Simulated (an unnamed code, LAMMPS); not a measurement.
# An extra electron or hole in glassy 32SiO2-44B2O3-12CaO-12K2O (mol %) (128 atoms), part 2 of 4

Does an extra electron or hole in glassy 32SiO2-44B2O3-12CaO-12K2O (mol %) (128 atoms) stay spread out, or do the atoms trap it?

unnamed code; Kohn-Sham DFT, PBE, PAW (set soft_2), plane waves.

The cell: 11 Si, 30 B, 4 Ca, 8 K and 75 O. The quench rate of 20 K/ps far exceeds what a furnace or splat quench reaches. The network of bonds at the start is that of the classical potential that made the cell. The Brillouin zone is sampled at Γ only, in a cell whose shortest periodic width is 12 Å.

So far. Step 2 (Single point at the start): The r.m.s. force at the start is 1.1 eV/Å. Step 3 (Relaxation): The relaxation converged after 43 steps, 14.5 eV below its start, with a largest force component of 0.016 eV/Å.

### 4. Single point at the relaxed geometry

The electronic structure is read at the final geometry, in a run of its own.

The input, input.yaml:

```yaml
crystal:
  lattice:
    - [11.93712, 0.0, 0.0]
    - [0.0, 11.93712, 0.0]
    - [0.0, 0.0, 11.93712]
  atoms:
    - { symbol: Si, position: [0.41601, 0.73704, 0.77602] }
    - { symbol: Si, position: [0.61931, 0.11397, 0.05909] }
    - { symbol: Si, position: [0.61718, 0.14072, 0.44914] }
    - { symbol: Si, position: [0.5707, 0.65739, 0.43265] }
    - { symbol: Si, position: [0.28118, 0.17266, 0.98647] }
    - { symbol: Si, position: [0.56427, 0.46911, 0.04631] }
    [... 116 atom lines left out ...]
    - { symbol: O, position: [0.83148, 0.32071, 0.37784] }
    - { symbol: O, position: [0.53076, 0.17743, 0.1335] }
    - { symbol: O, position: [0.00845, 0.82213, 0.19629] }
    - { symbol: O, position: [0.01454, 0.01191, 0.11848] }
    - { symbol: O, position: [0.37018, 0.09346, 0.91252] }
    - { symbol: O, position: [0.92588, 0.49932, 0.4322] }
kpoints:
  mp_grid: { grid: [1, 1, 1] }
hamiltonian:
  xc: pbe
scf:
  occupations: { method: fixed }
output:
  forces: true
  stress: true
  populations: true
  dos:
    method: { smearing: { sigma: 0.15 } }
    de: 0.1
    projected: { site_lists: { B: [B], Ca: [Ca], K: [K], O: [O], Si: [Si] } }
  eigenvalues: true
  write_density: true
  write_potential: true
  volumetric_format: npy
  elf: true
```

The run is started by

```bash
$ dft run input.yaml --threads 4 --pin off --max-ram 8192MiB --backend cpu --events-out ev --progress --plain --runs-dir out
```

Numbers of over 12 decimals in the logs are rounded to 6 here.

The program printed:

```text
[...]
Crystal: 128 atoms, lattice volume = 1700.978 Å³
Basis set: ecut = 420 eV, 33131 PW (Γ), exchange–correlation on 160×160×160 points (8 copies of the dense FFT grid, shifted against one another)
Bands: 476, of which v1, the nominal top of the filled ones, is band 348 counted from 1 (347 counted from 0)
Symmetry: 1 space group operations
[...]
k-points: 1
[...]
SCF iter   1: F=—  HF=-73926.327394 eV  |F-HF|=—  |Δ(HF+E_count)|=         —  Δρ=2.70e-3  dr2=1.41e-1  ethr=1.77e-3  ⟨swp⟩=6.0  Hψ=1721  notcnv=0  defer=126
[...]
SCF iter  10: F=-73926.337004 eV  HF=-73926.337004 eV  |F-HF|=3.96e-8  |Δ(HF+E_count)|=   6.56e-9  Δρ=1.88e-6  dr2=5.46e-8  ethr=1.44e-11  ⟨swp⟩=25.0  Hψ=4901  notcnv=0
SCF 1 converged in 10 iterations: F = -73926.337004 eV  dr2 = 5.46e-8
[...]
WARN: The input density's exchange-correlation potential varies sharply where the density is thin. Do not read a vacuum level from v_tot or v_xc, or from such a field of the output density. On a cell that repeats whose density bears no net charge and no dipole along the vacuum's axis use v_es (v_loc + v_h of the components); [...]
SCF converged after 10 iterations
Free energy (F): -73926.337004 eV
[...]
Internal energy: -73926.337004 eV  (E = F + TS)
E sigma→0 (E₀):  -73926.337004 eV
Fermi energy:    3.449781 eV
[...]
--- Forces (eV/Å), atoms counted from 1 ---
  atom   1  Si    -0.00399706     0.00873159     0.00354204
  atom   2  Si     0.00150589    -0.00101355    -0.00122775
  atom   3  Si    -0.00408880    -0.00918651     0.00228604
  atom   4  Si     0.01274664    -0.00783405    -0.00396774
  atom   5  Si     0.00733560     0.00193018     0.00236583
  atom   6  Si     0.00096133    -0.00280976    -0.00520341
  atom   7  Si     0.00234688    -0.01296120     0.00153977
  atom   8  Si    -0.00592750    -0.00354939     0.00431860
  atom   9  Si    -0.00140444     0.00303028    -0.00201640
  atom  10  Si     0.00084458     0.00243247     0.00331274
  atom  11  Si    -0.00080382    -0.00515805     0.00669799
  atom  12  B      0.00298720    -0.00184659     0.00419974
  atom  13  B      0.00381212     0.00525851     0.00232263
  atom  14  B      0.00197654     0.00044020     0.00291775
[...]
atom 127  O     -0.00317701    -0.00140263     0.00182066
  atom 128  O      0.00321992    -0.00190611     0.00171522
  max |Σ_I F_I| component: 8.12e-5 eV/Å
--- Stress (GPa, compression-positive) ---
       -1.089462      -0.276141       0.458007
       -0.276138      -1.692330       0.080832
        0.458009       0.080821      -1.235615
  P = ⅓ Tr σ = -1.3391 GPa (-13.391 kbar)
--- Band table (eV) ---
[...]
--- Löwdin populations: 128 sites ---
  site symbol       q [e]
     0     Si      2.3414
     1     Si      2.2645
     2     Si      2.2339
[...]
127      O      6.5061
  spilling = 0.009916 (of n_electrons = 696.000000)
```

Elapsed: 33 s, on 4 threads of Arm Neoverse V2, shared host; peak memory 2.5 GiB.

The program notes that the exchange-correlation potential is rough where the density is thin.

Numbers from this run:

| Quantity | Value |
| --- | --- |
| free energy | -73926.3370 eV |
| free energy per atom | -577.5495 eV/atom |
| SCF cycles | 10 |
| pressure | -1.339 GPa |
| r.m.s. force component | 0.00334 eV/Å |
| longest force | 0.01974 eV/Å |
| Fermi energy | 3.45 eV |
| gap (highest filled to lowest empty level) | 3.251 eV |
| spilling of the projection | 0.009916 |

Löwdin charges by element and coordination (they lack the spilled electrons, 0.054 e an atom on average):

| element | coordination | atoms | mean charge (e) | spread | least | most |
| --- | --- | --- | --- | --- | --- | --- |
| B | all | 30 | 0.596 | 0.0269 | 0.522 | 0.653 |
| B | 3 | 19 | 0.597 | 0.0319 | 0.522 | 0.653 |
| B | 4 | 11 | 0.594 | 0.0144 | 0.563 | 0.609 |
| Ca | all | 4 | 1.80 | 0.0167 | 1.78 | 1.81 |
| Ca | 5 | 2 | 1.80 | 0.0187 | 1.78 | 1.81 |
| Ca | 6 | 2 | 1.80 | 0.0146 | 1.78 | 1.81 |
| K | all | 8 | 0.892 | 0.0099 | 0.881 | 0.912 |
| K | 4 | 2 | 0.890 | 0.0047 | 0.885 | 0.894 |
| K | 5 | 3 | 0.901 | 0.0088 | 0.890 | 0.912 |
| K | 6 | 1 | 0.883 | 0 | 0.883 | 0.883 |
| K | 7 | 2 | 0.885 | 0.004 | 0.881 | 0.889 |
| O | all | 75 | -0.591 | 0.122 | -0.976 | -0.376 |
| O | 2 | 23 | -0.566 | 0.109 | -0.776 | -0.376 |
| O | 3 | 44 | -0.605 | 0.132 | -0.976 | -0.415 |
| O | 4 | 8 | -0.585 | 0.0886 | -0.733 | -0.481 |
| Si | all | 11 | 1.73 | 0.0289 | 1.66 | 1.77 |

Density of states as counts of states in windows of 1 eV (from the Fermi level), total and the larger projections:

| from (eV) | to (eV) | total | O p | B p |
| --- | --- | --- | --- | --- |
| -10 | -9 | 21.8 | 15.0 | 1.4 |
| -9 | -8 | 22.1 | 15.3 | 2.2 |
| -8 | -7 | 34.2 | 24.0 | 5.3 |
| -7 | -6 | 43.4 | 30.7 | 8.3 |
| -6 | -5 | 30.1 | 21.7 | 5.6 |
| -5 | -4 | 46.2 | 36.1 | 5.2 |
| -4 | -3 | 63.3 | 55.0 | 3.1 |
| -3 | -2 | 78.8 | 73.0 | 1.8 |
| -2 | -1 | 72.2 | 68.4 | 1.1 |
| -1 | 0 | 31.3 | 30.1 | 0.3 |
| 0 | 1 | 1.3 | 1.2 | 0.0 |
| 1 | 3 | 0.0 | 0.0 | 0.0 |
| 3 | 4 | 2.3 | 0.1 | 0.0 |
| 4 | 5 | 11.9 | 1.0 | 2.3 |

With fixed occupations the program's Fermi level is the highest filled level; weight inside the gap is the broadening of levels at its edges.

Between -26 and -10 eV lie 227 more states.

The levels nearest the highest filled one (over half full), pooled over k-points and spins:

| level less the highest filled one (eV) | occupation |
| --- | --- |
| -0.616 | 2 |
| -0.521 | 2 |
| -0.434 | 2 |
| -0.360 | 2 |
| -0.337 | 2 |
| 0 | 2 |
| 3.25 | 0 |
| 4.08 | 0 |
| 4.42 | 0 |
| 4.45 | 0 |
| 4.62 | 0 |
| 4.85 | 0 |

ELF in the ab plane at fractional z = 0.433, with atoms of Si and B and Ca and O within 0.2 Å of it. It is the smooth field of the valence electrons, not physical close to the nuclei.

Ten even steps from '0' (0.00) to '9' (0.86), each cell a mean:
```
7998411100355201365300000012221014
5763256520011000000000000001331001
2320378730123100022100000000110000
6885245511699720478741000000000013
8886201103899821799972000000000026
7874100002788512799962000000000014
4443444200122000367642110000000001
2468888730000022222211110000000001
1479679851002688873212210000000000
0158999730003799996235421000134431
2013555300001479874123210000378987
6124541001343235531000000000488579
4289997106888852100111011000379789
1399998217975884002553222100025774
0159984016987873002541122013431110
0002210002688641001331121159985200
0000001100122210025677520169997300
0000000002467630037887410035764100
0000000026988972015786211001111000
0000000038976961012331243211245431
1000000015889733578511243101478874
1134200001244348868941121000479995
4799620000234258858851110000136763
8999610001466325899730000000001224
```
Columns run along a (11.9 Å), rows up along b (11.9 Å). Atoms in or near the plane, at fractional coordinates: Si at (0.62, 0.14), Si at (0.57, 0.66), B at (0.63, 0.37), B at (0.09, 0.90), Ca at (0.12, 0.44), O at (0.35, 0.42), O at (0.35, 0.19), O at (0.51, 0.07), O at (0.93, 0.50).

Electrostatic potential energy in the ab plane at fractional z = 0.433, with atoms of Si and B and Ca and O within 0.2 Å of it. With pseudopotentials it is smooth inside the atoms' cores, unlike the true potential.

Ten even steps from '0' (-44 eV) to '9' (9 eV), each cell a mean:
```
8546899999999999999999999999999999
9620279999999999999999999999999999
8610168999988999999999999999999999
9865689998766789999999999999999999
9778999998655689976899999999999999
9888999998877889975789999999999999
8767899999999999875447899999999999
8655458999999999850003799999999999
9874004999999998750003799999999999
9997447999999974465347899999999999
9999899999999986688889999999997668
9876678899998888999999999999982015
8740015899865788999999999999994126
8720004799500389999976689999999889
9863247899621589999730058999999999
9988788999877899999840158999899999
9999999998888899999877789998789999
9999999999888999999878899999999999
9999999999622699999876789999999999
9999999999510489998511368999999999
9999999999865678876200058999997689
9999999999986356212421378999985468
8889999999987566102687889999998767
7437999999999888767999999999999888
```
Columns run along a (11.9 Å; values clipped at the 3rd and 97th percentile), rows up along b (11.9 Å). Atoms in or near the plane, at fractional coordinates: Si at (0.62, 0.14), Si at (0.57, 0.66), B at (0.63, 0.37), B at (0.09, 0.90), Ca at (0.12, 0.44), O at (0.35, 0.42), O at (0.35, 0.19), O at (0.51, 0.07), O at (0.93, 0.50).

Filled and empty levels are parted by 3.25 eV (at Γ alone); a semilocal functional tends to put such gaps too low. In a disordered cell it changes from sample to sample, and tail or defect levels can set it. Mean Löwdin charges: B +0.60, Ca +1.80, K +0.89, O -0.59, Si +1.73 e (they miss 0.99 % of the electrons, so they add up to more than the cell's charge).

### 5. An extra electron, atoms held

The electron count changes by one with the atoms held: a vertical process, on a uniform background, with spin and a narrow Fermi–Dirac smearing. Its energy against the neutral cell hangs on the program's zero of potential.

The input, input.yaml:

```yaml
crystal:
  lattice:
    - [11.93712, 0.0, 0.0]
    - [0.0, 11.93712, 0.0]
    - [0.0, 0.0, 11.93712]
  atoms:
    [... the 128 atom lines of step 4 ...]
total_charge: -1
kpoints:
  mp_grid: { grid: [1, 1, 1] }
hamiltonian:
  xc: pbe
scf:
  occupations: { method: fermi_dirac, width: 0.01 }
  lower_state_search: "off"
output:
  forces: true
  stress: true
  populations: true
  dos:
    method: { smearing: { sigma: 0.08 } }
    de: 0.1
    projected: { site_lists: { B: [B], Ca: [Ca], K: [K], O: [O], Si: [Si] } }
  eigenvalues: true
  write_density: true
  write_potential: true
  volumetric_format: npy
magnetization:
  spin_polarized: true
  initial_magnetization: 1
```

The program printed:

```text
[...]
Crystal: 128 atoms, lattice volume = 1700.978 Å³
Basis set: ecut = 420 eV, 33131 PW (Γ), exchange–correlation on 160×160×160 points (8 copies of the dense FFT grid, shifted against one another)
Bands: 477, of which v1, the nominal top of the filled ones, is band 349 counted from 1 (348 counted from 0)
Symmetry: 1 space group operations
[...]
k-points: 1
[...]
Starting moments: Σ|m| = 1 μB on 128 of 128 sites
[...]
SCF iter   1: F=—  HF=-73973.370510 eV  |F-HF|=—  |Δ(HF+E_count)|=         —  Δρ=4.61e-2 (↑4.61e-2 ↓4.53e-2)  dr2=1.69e2  dr2_m=1.77e-1  M=1.000 μB ∫|m|=1.037 μB  β_m=1.00  ethr=3.10e-3  ⟨swp⟩=12.0  Hψ=5034  notcnv=0  defer=206
[...]
spin=Collinear: Resta preconditioning applied to the charge; magnetization (m = ρ↑ − ρ↓) channel mixes plain (no charge-response kernel on spin).
SCF iter   2: F=—  HF=-73936.773721 eV  |F-HF|=—  |Δ(HF+E_count)|=         —  Δρ=2.61e-2 (↑2.54e-2 ↓2.61e-2)  dr2=5.62e1  dr2_m=1.18e-1  M=0.383 μB ∫|m|=0.458 μB  β_m=0.30  ethr=3.10e-3  ⟨swp⟩=4.0  Hψ=1839  notcnv=0  defer=239
[...]
spin=Collinear: Kerker preconditioning applied to the charge; magnetization (m = ρ↑ − ρ↓) channel mixes plain (no charge-response kernel on spin).
SCF iter   3: F=—  HF=-73929.756797 eV  |F-HF|=—  |Δ(HF+E_count)|=    7.02e0  Δρ=1.90e-2 (↑1.84e-2 ↓1.90e-2)  dr2=3.31e1  dr2_m=6.12e-2  M=0.663 μB ∫|m|=0.716 μB  β_m=0.30  ethr=3.10e-3  ⟨swp⟩=3.5  Hψ=1492  notcnv=0  defer=240
SCF iter   4: F=—  HF=-73922.194344 eV  |F-HF|=—  |Δ(HF+E_count)|=    7.56e0  Δρ=8.37e-3 (↑7.99e-3 ↓8.37e-3)  dr2=9.56e0  dr2_m=3.37e-2  M=0.936 μB ∫|m|=0.970 μB  β_m=0.30  ethr=3.10e-3  ⟨swp⟩=4.5  Hψ=2552  notcnv=0  defer=243
[...]
SCF iter   8: F=—  HF=-73919.786168 eV  |F-HF|=—  |Δ(HF+E_count)|=   4.70e-2  Δρ=1.53e-3 (↑1.53e-3 ↓1.46e-3)  dr2=6.05e-1  dr2_m=3.05e-3  M=0.991 μB ∫|m|=1.004 μB  β_m=0.30  ethr=1.28e-4  ⟨swp⟩=5.0  Hψ=1123  notcnv=0  defer=244
[...]
spin-set hold released at iteration 8 (site moments contracting): the magnetisation degrees of freedom join the quasi-Newton model from the next iteration; the mixer history was flushed
SCF iter   9: F=—  HF=-73919.790085 eV  |F-HF|=—  |Δ(HF+E_count)|=   3.92e-3  Δρ=1.21e-3 (↑1.21e-3 ↓1.14e-3)  dr2=5.43e-1  dr2_m=1.61e-3  M=0.986 μB ∫|m|=0.998 μB  β_m=0.45  ethr=8.68e-5  ⟨swp⟩=2.5  Hψ=727  notcnv=0  defer=244
[...]
SCF iter  11: F=—  HF=-73919.659792 eV  |F-HF|=—  |Δ(HF+E_count)|=   3.22e-2  Δρ=7.09e-4 (↑7.09e-4 ↓6.85e-4)  dr2=2.58e-2  dr2_m=1.22e-4  M=0.999 μB ∫|m|=1.017 μB  β_m=0.68  ethr=2.37e-5  ⟨swp⟩=4.5  Hψ=1595  notcnv=0  defer=246
[...]
SCF iter  19: F=—  HF=-73919.667786 eV  |F-HF|=—  |Δ(HF+E_count)|=  5.82e-11  Δρ=1.77e-6 (↑1.77e-6 ↓1.76e-6)  dr2=1.78e-7  dr2_m=3.02e-9  M=0.958 μB ∫|m|=0.974 μB  β_m=0.75  ethr=5.60e-11  ⟨swp⟩=3.5  Hψ=1392  notcnv=0  defer=247
SCF iter  20: F=-73919.667786 eV  HF=-73919.667786 eV  |F-HF|=1.16e-8  |Δ(HF+E_count)|=   9.24e-8  Δρ=3.51e-7 (↑3.51e-7 ↓3.35e-7)  dr2=1.55e-8  dr2_m=4.74e-11  M=0.959 μB ∫|m|=0.975 μB  ethr=1.43e-11  ⟨swp⟩=25.0  Hψ=9063  notcnv=0
SCF 1 converged in 20 iterations: F = -73919.667786 eV  dr2 = 1.55e-8
[...]
SCF converged after 20 iterations
Magnetization: 0.9586 μB (348.9793 up, 348.0207 down)
Absolute magnetization: 0.9755 μB (∫|ρ↑−ρ↓|, with the PAW one-centre terms)
[...]
Per-site moments (μB) at R_I (Å): [(0.000621341, 0.658057), (0.000211465, 0.649624), (0.000283268, 0.662738), (0.000400308, 0.665838), (0.000167048, 0.655683), [...]
Free energy (F): -73919.667786 eV
[...]
Internal energy: -73919.665771 eV  (E = F + TS)
E sigma→0 (E₀):  -73919.666778 eV
Entropy (-TS):   -0.002015 eV (-0.016 meV/atom)
Fermi energy:    6.674685 eV
[...]
Σ components = -73919.667786   (vs F -73919.667786, Δ=0.00e0)
--- Forces (eV/Å), atoms counted from 1 ---
  atom   1  Si    -0.16049436     0.17950503    -0.04594539
  atom   2  Si     0.14493282    -0.04935045    -0.24716989
  atom   3  Si     0.09492249    -0.12347752     0.16152111
  atom   4  Si     0.03834561     0.04078348     0.13809146
[...]
atom 128  O     -0.02877637    -0.06696169    -0.12782917
  max |Σ_I F_I| component: 2.98e-5 eV/Å
--- Stress (GPa, compression-positive) ---
       -1.211431      -0.304060       0.520112
       -0.304057      -1.908232       0.090728
        0.520114       0.090718      -1.215588
  P = ⅓ Tr σ = -1.4451 GPa (-14.451 kbar)
--- Band table (eV) ---
[...]
--- Löwdin populations: 128 sites ---
  site symbol       q [e]    m [muB]
     0     Si      2.3480     0.0024
     1     Si      2.2651     0.0004
     2     Si      2.2382     0.0013
[...]
127      O      6.5101     0.0011
  spilling = 0.010014 (of n_electrons = 697.000000)
```

The job ended after 94 s (4 threads; peak memory 4.2 GiB).

An extra electron, atoms held: the energy stands 6.67 eV above that of the reference, with a moment of 0.96 μB.

The levels nearest the highest filled one (over half full), pooled over k-points and spins:

| level less the highest filled one (eV) | occupation |
| --- | --- |
| -3.61 | 1 |
| -3.27 | 1 |
| -3.27 | 1 |
| 0 | 0.979 |
| 0.0771 | 0.021 |
| 0.789 | 0 |
| 0.889 | 0 |
| 1.18 | 0 |

Spin density in the ab plane at fractional z = 0.433, with atoms of Si and B and Ca and O within 0.2 Å of it.

Ten even steps from '0' (-0.32 × 1e-3 e/Å³) to '9' (4.60 × 1e-3 e/Å³), each cell a mean:
```
1000001111111100000011111111111111
1110000111111111000011111111111111
1210000000000111000000111111111111
1100000000000010000000011111111111
0000000100000010001000011111111111
1100001111001110001000011111111222
3310000111111111000001111111122223
4420220011111100111001111111122223
2211971011111000001111100111112222
1100320011111001001111000011111111
0000000111111000001111000000000110
0000000111111100001110000000001541
0000220110000001111100000000000000
0000220000142001111100000000000000
0000000110132001111100000000000000
1000011111000011110000000000000011
1111111111111111100000010000100011
1111111111000001000000000000000111
1111111110145100000000011100001111
1111111100278200000110000011100001
0111111110011000000000000000000100
0000111111111100142001111000001100
0000001111111100142011111111000000
0000001111111100000011111111111111
```
Columns run along a (11.9 Å), rows up along b (11.9 Å). Atoms in or near the plane, at fractional coordinates: Si at (0.62, 0.14), Si at (0.57, 0.66), B at (0.63, 0.37), B at (0.09, 0.90), Ca at (0.12, 0.44), O at (0.35, 0.42), O at (0.35, 0.19), O at (0.51, 0.07), O at (0.93, 0.50).

(Continued in part 3 of 4.)

[Logs are printed without paths, hosts, clocks, repeated set-up lines and the standing remarks that a program may print on its own settings, such as how far it seeks lower states.]

[Hosts, paths, dates, database ids (printed as entryN), source tags and the programs' standing remarks are cut or masked in the printed files.]
